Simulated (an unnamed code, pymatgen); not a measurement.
**What cell gives these lines?**

A single-phase powder gives the lines below with neutrons of λ = 2.41 Å. It contains Br, Ti and Li.

Simulated with pymatgen: kinematic powder neutron diffraction, constant wavelength, bound coherent scattering lengths of natural elements, Lorentz factor 1/(sin² θ cos θ), nuclear scattering alone; no thermal factor. Listed are all lines between 10° and 85°, the first 15.

2θ in degrees (relative intensity): 21.894 (1.9), 43.083 (2.2), 44.642 (100), 45.567 (1.7), 47.667 (90), 52.772 (12), 54.376 (24), 56.742 (0.9), 59.830 (3.4), 69.458 (1.8), 71.301 (0.2), 76.051 (7.5), 79.196 (28), 82.929 (1.2), 84.907 (6.7)

Q: What are the crystal system, the lattice parameters and the possible space groups?

A cell with orthorhombic axes accounts for every line: 1/d² = h²/a² + k²/b² + l²/c². Least squares over the listed lines gives 1/a² = 0.016334, 1/b² = 0.008501 and 1/c² = 0.078444 Å⁻².

```
2θ (°)  1/d² obs  hkl  1/d² calc
21.894   0.02484  110    0.02484
43.083   0.09285  130    0.09285
44.642   0.09934  220    0.09934
45.567   0.10328  111    0.10328
47.667   0.11245  021    0.11245
52.772   0.13602  040    0.13602
54.376   0.14378  201    0.14378
56.742   0.15550  310    0.15550
59.830   0.17129  131    0.17129
69.458   0.22352  330    0.22352
71.301   0.23395  311    0.23395
76.051   0.26134  400    0.26134
79.196   0.27980  241    0.27980
82.929   0.30196  331    0.30196
84.907   0.31378  002    0.31378
```

Cell: a = 7.8245 Å, b = 10.8457 Å, c = 3.5704 Å; volume 303.0 Å³. The axes may be named in another order, which changes the symbols below.

All indices obey h+k=2n, so the lattice is C-centred (C). The space group sets no further condition on zones or rows. Absences alone leave C222, Cmm2, C2mm, Cm2m and Cmmm; intensities must choose among them. The listed lines don't settle it: they also obey conditions that the true group lacks (for one, 00l: l=2n), since the lines that break them are weak, overlapped or out of range. Groups such as C222_1, each with conditions of its own, can't be excluded from this list.

The lines alone don't give the cell's content. In the model, 2 formula units of Li2TiBr4 fill the cell, 21.6 Å³ a site, density 4.18 g/cm³.

Structure used (Li2TiBr4, Cmmm (no. 65)):

```
site  atom       x       y    z
  4i    Br     1/2  0.2574    0
  4h    Br  0.2454       0  1/2
  2a    Ti       0       0    0
  4f    Li     1/4     1/4  1/2
```

The structure is made up (other elements in a known structure type) and was relaxed with DFT (PBEsol) in that symmetry; it need not be stable.

Measured cost of the runs behind these results (Li2TiBr4), all on 4 threads of AMD EPYC 7B13 (Zen 3), shared host:

| program | run | level | atoms | k-mesh | cutoff | wall time |
| --- | --- | --- | --- | --- | --- | --- |
| pymatgen | neutron powder pattern | – | – | – | – | 1.5 s |
| unnamed code | cell relaxation | PBEsol | 7 | 4×4×7 | 420 eV | 11 s |

[Logs are printed without paths, hosts, clocks, repeated set-up lines and the standing remarks that a program may print on its own settings, such as how far it seeks lower states.]

[A formula made up here can match a known compound.]
